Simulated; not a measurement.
# SrTiO3 (001), TiO2 faces on Al(100): work function and capacitance

Aim: how a film of SrTiO3 (001), TiO2 faces changes the work function of Al(100), and how thick it looks to a field.

Method: plane-wave DFT, PBE-D3(BJ), built-in PAW.

Report form: the programs' logs are mostly left out.

### Step 1. Set-up

The cell holds 8 atoms: 8 Al. Cell: a = 3.905 Å, b = 3.905 Å, c = 24.255 Å, α = 90.0°, β = 90.0°, γ = 90.0°. Vacuum lies along c.

### Step 2. The bare metal

The metal alone, strained to the film's lattice, gives the work function from which the change is counted. The dipole correction removes the false field that a one-sided slab makes across the periodic vacuum, so each face gets a flat vacuum level of its own.

Input file input.yaml:

```yaml
crystal:
  lattice:
    - [3.905, 0.0, 0.0]
    - [0.0, 3.905, 0.0]
    - [0.0, 0.0, 24.2548006161]
  atoms:
    - { symbol: Al, position: [0.0, 0.5, 0.3710605642] }
    - { symbol: Al, position: [0.5, 0.0, 0.3710605642] }
    - { symbol: Al, position: [0.0, 0.0, 0.4570201881] }
    - { symbol: Al, position: [0.5, 0.5, 0.4570201881] }
    - { symbol: Al, position: [0.0, 0.5, 0.5429798119] }
    - { symbol: Al, position: [0.5, 0.0, 0.5429798119] }
    - { symbol: Al, position: [0.0, 0.0, 0.6289394358] }
    - { symbol: Al, position: [0.5, 0.5, 0.6289394358] }
kpoints:
  mp_grid: { grid: [10, 10, 1] }
hamiltonian:
  xc: pbe
  dispersion: d3bj
scf:
  occupations: { method: fermi_dirac, width: 0.1 }
  convergence: { dr2_threshold: 1.0e-09 }
efield:
  axis: 3
  dipole_correction: true
  ramp_position: 0.97
  ramp_width: 0.06
relax:
  f_tol: 0.01
  max_steps: 90
  constraints: [{ sites: [0, 1, 2, 3] }]
output:
  write_potential: true
  write_density: true
  volumetric_format: npy
```

Run with:

```sh
$ dft run input.yaml --threads 4 --pin off --max-ram 8192MiB --backend cpu --events-out ev --progress --plain --runs-dir out
```

Elapsed: 14 s, on 4 threads of Intel Xeon at 2.50GHz (Skylake/Cascade Lake), shared host; peak memory 0.65 GiB.

Step by step:

```csv
step,energy less that of the first step (eV),largest force component (eV/Å)
1,0.0000,0.0416
2,-0.0012,0.0081
```

Forces are held to the 16 operations that the run works with; a distortion that breaks them can't arise in this run.

The atoms that moved most (Å):

```csv
atom,dx,dy,dz,length
Al7,0.000,0.000,-0.030,0.030
Al8,0.000,0.000,-0.030,0.030
Al5,0.000,0.000,-0.024,0.024
Al6,0.000,0.000,-0.024,0.024
```

The relaxed structure:

```cif
data_structure
_symmetry_space_group_name_H-M 'P 1'
_symmetry_Int_Tables_number 1
_cell_length_a 3.9050
_cell_length_b 3.9050
_cell_length_c 24.2548
_cell_angle_alpha 90.000
_cell_angle_beta 90.000
_cell_angle_gamma 90.000
_cell_volume 369.86
loop_
_atom_site_label
_atom_site_type_symbol
_atom_site_fract_x
_atom_site_fract_y
_atom_site_fract_z
_atom_site_occupancy
Al1 Al 0.00000 0.50000 0.37106 1
Al2 Al 0.50000 0.00000 0.37106 1
Al3 Al 0.00000 0.00000 0.45702 1
Al4 Al 0.50000 0.50000 0.45702 1
Al5 Al 0.00000 0.50000 0.54197 1
Al6 Al 0.50000 0.00000 0.54197 1
Al7 Al 0.00000 0.00000 0.62768 1
Al8 Al 0.50000 0.50000 0.62768 1
```

Numbers from this step:

* energy at zero smearing: -4300.2112 eV
* work function, upper face: 4.250 eV
* dipole along the normal: -2.08e-4 e·Å

Running mean over 2.085 and then 3.905 Å of the planar mean; the ramp of the sawtooth is left out. Electron's electrostatic potential energy less the Fermi level against z:

```csv
z (Å),electron's electrostatic potential energy less the Fermi level (eV)
3.0,4.25
3.5,4.25
4.0,4.24
4.5,4.23
5.0,4.17
5.5,3.99
6.0,3.53
6.5,2.76
7.0,1.73
7.5,0.598
8.0,-0.553
8.5,-1.70
9.0,-2.79
9.5,-3.74
10.0,-4.40
10.5,-4.76
11.0,-4.87
11.5,-4.90
12.0,-4.91
12.5,-4.91
13.0,-4.90
13.5,-4.84
14.0,-4.61
14.5,-4.09
15.0,-3.26
15.5,-2.21
16.0,-1.07
16.5,0.0795
17.0,1.23
17.5,2.32
18.0,3.22
18.5,3.82
19.0,4.12
19.5,4.21
20.0,4.24
20.5,4.25
21.0,4.25
```

The relaxation took 2 steps and lowered the energy by 0.0012 eV; the largest force on the free atoms ends at 0.0081 eV/Å.

The work function of the upper face is 4.25 eV.

### Step 3. Film on the metal, relaxed, 16 atoms, units 1

System of this step: 1 unit of SrTiO3 (001), TiO2 faces on Al(100). The cell holds 16 atoms: 8 Al, 2 Ti, 5 O and 1 Sr. Its edges and angles: a = 3.905 Å, b = 3.905 Å, c = 30.160 Å, α = 90.0°, β = 90.0°, γ = 90.0°. Regions: metal, 8 atoms (8 Al); film, 8 atoms (2 Ti, 5 O and 1 Sr). Vacuum lies along c.

The structure is relaxed first, because levels and dipoles at a surface follow the positions of the outer atoms.

input.yaml, the sections that differ from step 2:

```yaml
crystal:
  lattice:
    - [3.905, 0.0, 0.0]
    - [0.0, 3.905, 0.0]
    - [0.0, 0.0, 30.1598006161]
  atoms:
    - { symbol: Al, position: [0.0, 0.5, 0.2984104608] }
    - { symbol: Al, position: [0.5, 0.0, 0.2984104608] }
    - { symbol: Al, position: [0.0, 0.0, 0.3675400139] }
    - { symbol: Al, position: [0.5, 0.5, 0.3675400139] }
    - { symbol: Al, position: [0.0, 0.5, 0.4366695671] }
    - { symbol: Al, position: [0.5, 0.0, 0.4366695671] }
    - { symbol: Al, position: [0.0, 0.0, 0.5057991202] }
    - { symbol: Al, position: [0.5, 0.5, 0.5057991202] }
    - { symbol: Ti, position: [0.5, 0.0, 0.5721125559] }
    - { symbol: O, position: [0.0, 0.0, 0.5721125559] }
    - { symbol: O, position: [0.5, 0.5, 0.5721125559] }
    - { symbol: Sr, position: [0.0, 0.5, 0.6368510475] }
    - { symbol: O, position: [0.5, 0.0, 0.6368510475] }
    - { symbol: Ti, position: [0.5, 0.0, 0.7015895392] }
    - { symbol: O, position: [0.0, 0.0, 0.7015895392] }
    - { symbol: O, position: [0.5, 0.5, 0.7015895392] }
# kpoints, hamiltonian, scf, efield, relax, output: as in step 2
```

It took 3.3 min on 4 threads; peak memory 1.2 GiB.

This run has no spin polarisation, although Ti can carry a moment.

Relaxation path:

```csv
step,energy less that of the first step (eV),largest force component (eV/Å)
1,0.0000,1.7384
2,-0.1576,1.0172
3,-0.1963,0.4248
4,-0.2064,0.1058
5,-0.2083,0.0255
6,-0.2084,0.0195
7,-0.2084,0.0037
```

The run keeps the 8 symmetry operations that it works with, so distortions that break them were not tested.

The atoms that moved most (Å):

```csv
atom,dx,dy,dz,length
Sr12,0.000,0.000,0.156,0.156
Ti14,0.000,0.000,-0.098,0.098
O10,0.000,0.000,-0.085,0.085
O11,0.000,0.000,-0.085,0.085
Al6,0.000,0.000,-0.056,0.056
Al5,0.000,0.000,0.049,0.049
O15,0.000,0.000,-0.026,0.026
O16,0.000,0.000,-0.026,0.026
```

This step gave:

```yaml
energy_at_zero_smearing: -15694.5857 eV
work_function_upper_face: 3.815 eV
work_function_lower_face: 4.336 eV
dipole_along_the_normal: 0.04391 e·Å
step_between_the_vacuum_levels: -0.5211 eV
```

Running mean over 2.085 and then 3.905 Å of the planar mean; the ramp of the sawtooth is left out. The electron's electrostatic potential energy less the Fermi level by z:

```csv
z (Å),electron's electrostatic potential energy less the Fermi level (eV)
4,4.33
5,4.26
6,3.61
7,1.79
8,-0.512
9,-2.77
10,-4.37
11,-4.82
12,-4.87
13,-4.90
14,-4.93
15,-5.39
16,-5.84
17,-6.57
18,-7.68
19,-8.21
20,-7.72
21,-5.38
22,-2.00
23,1.15
24,3.24
25,3.79
26,3.81
```

The relaxation took 7 steps and lowered the energy by 0.21 eV; the largest force on the free atoms ends at 0.0037 eV/Å.

The work function is now 3.81 eV, -0.44 eV from the bare metal.

### Step 4. Atoms held, 16 atoms, units 1, field 0.1 V/Å

A sawtooth potential applies the field, turning back in the middle of the vacuum. With the dipole correction the typed value is the field outside the slab. The induced dipole is small, so the SCF threshold is tight.

Input file input.yaml:

```yaml
crystal:
  lattice:
    - [3.905, 0.0, 0.0]
    - [0.0, 3.905, 0.0]
    - [0.0, 0.0, 30.1598006161]
  atoms:
    - { symbol: Al, position: [0.0, 0.5, 0.2984104608] }
    - { symbol: Al, position: [0.5, 0.0, 0.2984104608] }
    - { symbol: Al, position: [0.0, 0.0, 0.3675400139] }
    - { symbol: Al, position: [0.5, 0.5, 0.3675400139] }
    - { symbol: Al, position: [0.0, 0.5, 0.4382954814] }
    - { symbol: Al, position: [0.5, 0.0, 0.4348136176] }
    - { symbol: Al, position: [0.0, 0.0, 0.5050403505] }
    - { symbol: Al, position: [0.5, 0.5, 0.5050403505] }
    - { symbol: Ti, position: [0.5, 0.0, 0.5717084419] }
    - { symbol: O, position: [0.0, 0.0, 0.569307372] }
    - { symbol: O, position: [0.5, 0.5, 0.569307372] }
    - { symbol: Sr, position: [0.0, 0.5, 0.6420175152] }
    - { symbol: O, position: [0.5, 0.0, 0.636504005] }
    - { symbol: Ti, position: [0.5, 0.0, 0.6983435076] }
    - { symbol: O, position: [0.0, 0.0, 0.7007210294] }
    - { symbol: O, position: [0.5, 0.5, 0.7007210294] }
kpoints:
  mp_grid: { grid: [10, 10, 1] }
hamiltonian:
  xc: pbe
  dispersion: d3bj
scf:
  occupations: { method: fermi_dirac, width: 0.1 }
  convergence: { dr2_threshold: 1.0e-10 }
efield:
  axis: 3
  dipole_correction: true
  ramp_position: 0.9735
  ramp_width: 0.0626
  amplitude: 0.1
output:
  write_potential: true
  write_density: true
  volumetric_format: npy
```

Wall time 66 s (4 threads); peak memory 1.2 GiB.

This step gave:

```
energy at zero smearing : -15694.5962 eV
dipole along the normal : 0.1660 e·Å
```

The dipole is 0.166 e·Å.

### Step 5. Atoms held, 16 atoms, units 1, field -0.1 V/Å

input.yaml: that of step 4 with these lines changed.

```diff
@@ -35,3 +35,3 @@
   ramp_width: 0.0626
-  amplitude: 0.1
+  amplitude: -0.1
 output:
```

Run time: 72 s. Hardware: 4 threads; peak memory 1.3 GiB; 4.5 min of CPU time.

This step gave:

```yaml
energy_at_zero_smearing: -15694.5872 eV
dipole_along_the_normal: -0.07814 e·Å
```

The dipole is -0.0781 e·Å.

### Step 6. Response with the atoms held, 16 atoms, units 1

This step: plane-wave DFT, PBE-D3(BJ), built-in PAW; a film on a metal in a field, atoms held.

The two fields give this film's response with the atoms held: the electronic part.

This step gave:

```yaml
equivalent_conductor_thickness_p_eps_0ae: 14.48 Å
distance_between_the_outer_atoms: 12.13 Å
vacuum_equivalent_thickness: -0.6708 Å
film_thickness: 5.902 Å
```

Local field over the applied field, running mean. From the potentials at -0.1 and 0.1 V/Å; running mean over 2.085 and then 3.905 Å. Local field over applied field against z:

```csv
z (Å),local field over applied field
5,0.946
6,0.810
7,0.584
8,0.337
9,0.132
10,0.0231
11,-2.2e-4
12,5.0e-4
13,6.2e-4
14,9.3e-4
15,0.00383
16,0.0164
17,0.0358
18,0.0532
19,0.0722
20,0.132
21,0.279
22,0.497
23,0.726
24,0.901
25,0.980
```

Electrons, planar mean, per unit field. Table of induced electron density by z:

```csv
z (Å),induced electron density (e/Å³ per V/Å)
4.5,2.8e-5
5.0,7.6e-5
5.5,2.0e-4
6.0,4.8e-4
6.5,0.00109
7.0,0.00223
7.5,0.00348
8.0,0.00326
8.5,7.5e-4
9.0,-7.4e-4
9.5,-3.4e-5
10.0,3.8e-4
10.5,-1.1e-4
11.0,-2.5e-4
11.5,1.3e-4
12.0,1.7e-4
12.5,-6.0e-5
13.0,-5.4e-5
13.5,5.1e-6
14.0,-6.5e-5
14.5,-3.5e-5
15.0,8.6e-5
15.5,3.3e-5
16.0,-7.6e-6
16.5,-8.4e-5
17.0,-2.5e-4
17.5,-4.0e-4
18.0,-6.5e-4
18.5,3.5e-4
19.0,3.0e-4
19.5,1.1e-4
20.0,-1.3e-4
20.5,-6.9e-5
21.0,-6.0e-4
21.5,-0.00214
22.0,-0.00368
22.5,-0.00229
23.0,-0.00103
23.5,-4.0e-4
24.0,-1.4e-4
24.5,-4.8e-5
25.0,-1.5e-5
25.5,-4.6e-6
```

By hand: between -0.1 and 0.1 V/Å the dipole changes by 0.2441 e·Å, a slope of 1.221 e·Å²/V. A perfect conductor of thickness t has p = ε₀AEt, so t = 180.95 × 1.221 / 15.249 = 14.48 Å (e/ε₀ = 180.95 V·Å, A in Å²).

From the metal's top layer to the film's top atom it is 5.9 Å, gap included. Seen from far outside, the potential is that of a bare conductor whose surface lies 0.67 Å over the top atom: the vacuum-equivalent thickness, -0.67 Å.

### Step 7. Film on the metal, relaxed, 21 atoms, units 2

This step: plane-wave DFT, PBE-D3(BJ), built-in PAW.

System of this step: 2 units of SrTiO3 (001), TiO2 faces on Al(100). The cell holds 21 atoms: 8 Al, 3 Ti, 8 O and 2 Sr. Cell: a = 3.905 Å, b = 3.905 Å, c = 34.065 Å, α = 90.0°, β = 90.0°, γ = 90.0°. Regions: metal, 8 atoms (8 Al); film, 13 atoms (3 Ti, 8 O and 2 Sr). Vacuum lies along c.

The next thickness, treated alike, to see whether the work function has settled and what the added layers screen.

Input file input.yaml:

```yaml
crystal:
  lattice:
    - [3.905, 0.0, 0.0]
    - [0.0, 3.905, 0.0]
    - [0.0, 0.0, 34.0648006161]
  atoms:
    - { symbol: Al, position: [0.0, 0.5, 0.264202339] }
    - { symbol: Al, position: [0.5, 0.0, 0.264202339] }
    - { symbol: Al, position: [0.0, 0.0, 0.3254072632] }
    - { symbol: Al, position: [0.5, 0.5, 0.3254072632] }
    - { symbol: Al, position: [0.0, 0.5, 0.3866121873] }
    - { symbol: Al, position: [0.5, 0.0, 0.3866121873] }
    - { symbol: Al, position: [0.0, 0.0, 0.4478171115] }
    - { symbol: Al, position: [0.5, 0.5, 0.4478171115] }
    - { symbol: Ti, position: [0.5, 0.0, 0.5065287424] }
    - { symbol: O, position: [0.0, 0.0, 0.5065287424] }
    - { symbol: O, position: [0.5, 0.5, 0.5065287424] }
    - { symbol: Sr, position: [0.0, 0.5, 0.5638459721] }
    - { symbol: O, position: [0.5, 0.0, 0.5638459721] }
    - { symbol: Ti, position: [0.5, 0.0, 0.6211632017] }
    - { symbol: O, position: [0.0, 0.0, 0.6211632017] }
    - { symbol: O, position: [0.5, 0.5, 0.6211632017] }
    - { symbol: Sr, position: [0.0, 0.5, 0.6784804314] }
    - { symbol: O, position: [0.5, 0.0, 0.6784804314] }
    - { symbol: Ti, position: [0.5, 0.0, 0.735797661] }
    - { symbol: O, position: [0.0, 0.0, 0.735797661] }
    - { symbol: O, position: [0.5, 0.5, 0.735797661] }
kpoints:
  mp_grid: { grid: [10, 10, 1] }
hamiltonian:
  xc: pbe
  dispersion: d3bj
scf:
  occupations: { method: fermi_dirac, width: 0.1 }
  convergence: { dr2_threshold: 1.0e-09 }
efield:
  axis: 3
  dipole_correction: true
  ramp_position: 0.97
  ramp_width: 0.06
relax:
  f_tol: 0.01
  max_steps: 90
  constraints: [{ sites: [0, 1, 2, 3] }]
output:
  dos: { projected: true, e_range: [-8, 6] }
  bader: true
  write_potential: true
  write_density: true
  volumetric_format: npy
  elf: true
```

The job ended after 10 min (4 threads; peak memory 1.9 GiB; 39 min of CPU time).

Relaxation path:

```csv
step,energy less that of the first step (eV),largest force component (eV/Å)
1,0.0000,1.9411
2,-0.1482,1.6166
3,-0.1049,2.7653
4,-0.2243,0.2320
5,-0.2305,0.1338
6,-0.2284,0.3974
7,-0.2347,0.0222
8,-0.2350,0.0131
9,-0.2350,0.0106
10,-0.2350,0.0018
```

Relaxation steps 3, 6 were tried and not accepted.

Forces are held to the 8 operations that the run works with; a distortion that breaks them can't arise in this run.

The atoms that moved most (Å):

```csv
atom,dx,dy,dz,length
Sr17,0.000,0.000,0.173,0.173
Sr12,0.000,0.000,0.089,0.089
O11,0.000,0.000,-0.082,0.082
O10,0.000,0.000,-0.082,0.082
Ti19,0.000,0.000,-0.068,0.068
Al5,0.000,0.000,0.052,0.052
Al6,0.000,0.000,-0.051,0.051
Ti9,0.000,0.000,0.033,0.033
```

This step gave:

- energy at zero smearing: -23450.3803 eV
- work function, upper face: 4.028 eV
- work function, lower face: 4.341 eV
- dipole along the normal: 0.02638 e·Å
- step between the vacuum levels: -0.3130 eV

The density of states has structure finer than the step of the table below, so its rows give means over 0.25 eV, whole bins alone (the curve runs from -8 to 2 eV). Peaks (eV: height): -6.070: 23.1, -5.540: 20.0, -3.540: 31.9, -3.400: 24.6, -2.600: 20.6, 1.510: 24.1, 1.720: 20.1.

Table of density of states by energy, zero at the Fermi level; means over each step:

energy (eV), density of states (states/eV a cell) and a bar from the least value:
```
    -7.75        2.1 
    -7.50        4.1 ###
    -7.25        4.2 ###
    -7.00        5.6 ######
    -6.75        6.2 #######
    -6.50        8.2 ##########
    -6.25       12.6 #################
    -6.00       14.2 ####################
    -5.75       13.6 ###################
    -5.50       16.9 ########################
    -5.25       13.5 ###################
    -5.00       14.5 ####################
    -4.75       12.7 #################
    -4.50       11.2 ###############
    -4.25        9.5 ############
    -4.00        9.0 ###########
    -3.75       11.7 ################
    -3.50       20.4 ##############################
    -3.25       10.0 #############
    -3.00       12.3 #################
    -2.75       11.4 ###############
    -2.50       11.2 ###############
    -2.25        6.0 ######
    -2.00        5.4 #####
    -1.75        3.2 ##
    -1.50        4.1 ###
    -1.25        4.3 ####
    -1.00        3.7 ##
    -0.75        4.6 ####
    -0.50        3.9 ###
    -0.25        5.4 #####
     0.00        4.7 ####
     0.25        6.0 ######
     0.50        6.1 #######
     0.75        9.7 ############
     1.00       10.9 ##############
     1.25        8.2 ##########
     1.50       16.1 #######################
     1.75       15.0 #####################
```

Projected DOS per atom over height of the atomic layer and energy from the Fermi level. Layers: Al2 Al2 Al2 Al2 TiO2 SrO TiO2 SrO TiO2 from below.

Ten even steps from '_' (0.00 states/eV) to '@' (1.48 states/eV), each cell a mean:
```
--::::::##..@@..##
::..::..**__++..++
------::++__--__--
::..::..--__::__..
--::::::::__..____
--::::::..________
--::::::__________
--::::::________..
::::....________--
::::::..____::::++
--::::::..__++==@@
::::::..::--##..**
::::::..++++@@..**
........--::--..**
::::::..--====--**
........--**##%%**
........##++%%**++
..::::..**--%%++::
........##====--__
........##..______
..::..::==________
..........________
```
Columns: height of the atomic layer (Å) from 9 to 25.1 (not evenly spaced); rows upwards: energy from the Fermi level (eV) from -7.95 to 1.95.

Valence density in the ca plane at fractional y = 0.000, with atoms of Al and Ti and O within 0.2 Å of it. It is the smooth field of the valence electrons, not physical close to the nuclei.

Values in units of 1e0 e/Å³, 6 rows by 16 columns, each cell a mean:
```
0.1 0.2 0.2 0.2 0.2 0.2 0.2 0.1 1.5 2.5 0.1 0.1 1.4 2.5 0.1 0.1
0.2 0.2 0.2 0.2 0.2 0.2 0.2 0.2 0.5 1.0 0.4 0.5 0.6 1.0 0.4 0.5
0.1 0.1 0.2 0.2 0.1 0.1 0.2 0.2 2.2 6.3 2.0 3.7 3.0 5.5 2.1 3.6
0.1 0.2 0.2 0.2 0.2 0.1 0.2 0.2 1.6 4.5 1.4 2.6 2.1 4.0 1.5 2.5
0.2 0.2 0.2 0.2 0.2 0.2 0.2 0.2 0.5 0.8 0.2 0.3 0.5 0.8 0.2 0.3
0.1 0.2 0.1 0.1 0.2 0.1 0.2 0.1 2.0 3.5 0.1 0.1 2.0 3.5 0.1 0.1
```
Columns run along c (16.0 Å, from fractional 0.24 to 0.71 of the cell), rows up along a (3.9 Å). Atoms in or near the plane, at fractional coordinates: Al at (0.26, 0.50), Al at (0.33, 0.00), Al at (0.39, 0.50), Al at (0.45, 0.00), Ti at (0.51, 0.50), O at (0.50, 0.00), O at (0.56, 0.50), Ti at (0.62, 0.50), O at (0.62, 0.00), O at (0.68, 0.50).

ELF in the ca plane at fractional y = 0.000, with atoms of Al and Ti and O within 0.2 Å of it. It is the smooth field of the valence electrons, not physical close to the nuclei.

Ten even steps from '0' (0.02) to '9' (0.80), each cell a mean:
```
33334530005643345410027988972000179889820001
66656663257655556643344788730121037887401210
88667666667765676567762122202787401231027873
83115654456630135445651377725999814776169997
62412543335402104323542650546957926317378478
71203543345510014334641564636978926547279798
96346665556753366556762145414999612553049996
77766775567766666666653344311454113443113541
44445641026654456520026999961000059999610001
22234521204542235401028965982000179659830002
```
Columns run along c (16.0 Å, from fractional 0.24 to 0.71 of the cell), rows up along a (3.9 Å). Atoms in or near the plane, at fractional coordinates: Al at (0.26, 0.50), Al at (0.33, 0.00), Al at (0.39, 0.50), Al at (0.45, 0.00), Ti at (0.51, 0.50), O at (0.50, 0.00), O at (0.56, 0.50), Ti at (0.62, 0.50), O at (0.62, 0.00), O at (0.68, 0.50).

Electrostatic potential energy in the ca plane at fractional y = 0.000, with atoms of Al and Ti and O within 0.2 Å of it. With pseudopotentials it is smooth inside the atoms' cores, unlike the true potential.

Ten even steps from '0' (-39 eV) to '9' (7 eV), each cell a mean:
```
75689999866765730059999999400699999993017999
56899999875557885689999999866899999998579999
88887668888888875568999998755789999986568999
99865656899999741126842586311378425752125899
99866875799999620014500165100155001530003799
99865765799999720015610275100266102641013799
99876557899998853247986897533589768864246899
67888888987678887789999999877899999998789999
65799999865656862379999999623799999996238999
86689999856875720049999998200499999982006999
```
Columns run along c (16.0 Å, from fractional 0.33 to 0.80 of the cell; values clipped at the 3rd and 97th percentile), rows up along a (3.9 Å). Atoms in or near the plane, at fractional coordinates: Al at (0.39, 0.50), Al at (0.45, 0.00), Ti at (0.51, 0.50), O at (0.50, 0.00), O at (0.56, 0.50), Ti at (0.62, 0.50), O at (0.62, 0.00), O at (0.68, 0.50), Ti at (0.73, 0.50), O at (0.74, 0.00).

The relaxation took 10 steps and lowered the energy by 0.23 eV; the largest force on the free atoms ends at 0.0018 eV/Å.

The work function is now 4.03 eV, -0.22 eV from the bare metal.

(Continued in part 2 of 2.)

[Logs are printed without paths, hosts, clocks, repeated set-up lines and the standing remarks that a program may print on its own settings, such as how far it seeks lower states.]

[Hosts, paths, dates, database ids (printed as entryN), source tags and the programs' standing remarks are cut or masked in the printed files.]

[Maps of the electrostatic potential energy from the program leave out the sawtooth potential of an applied field or a dipole correction, so their vacuum need not be flat; planar profiles and work functions include it.]
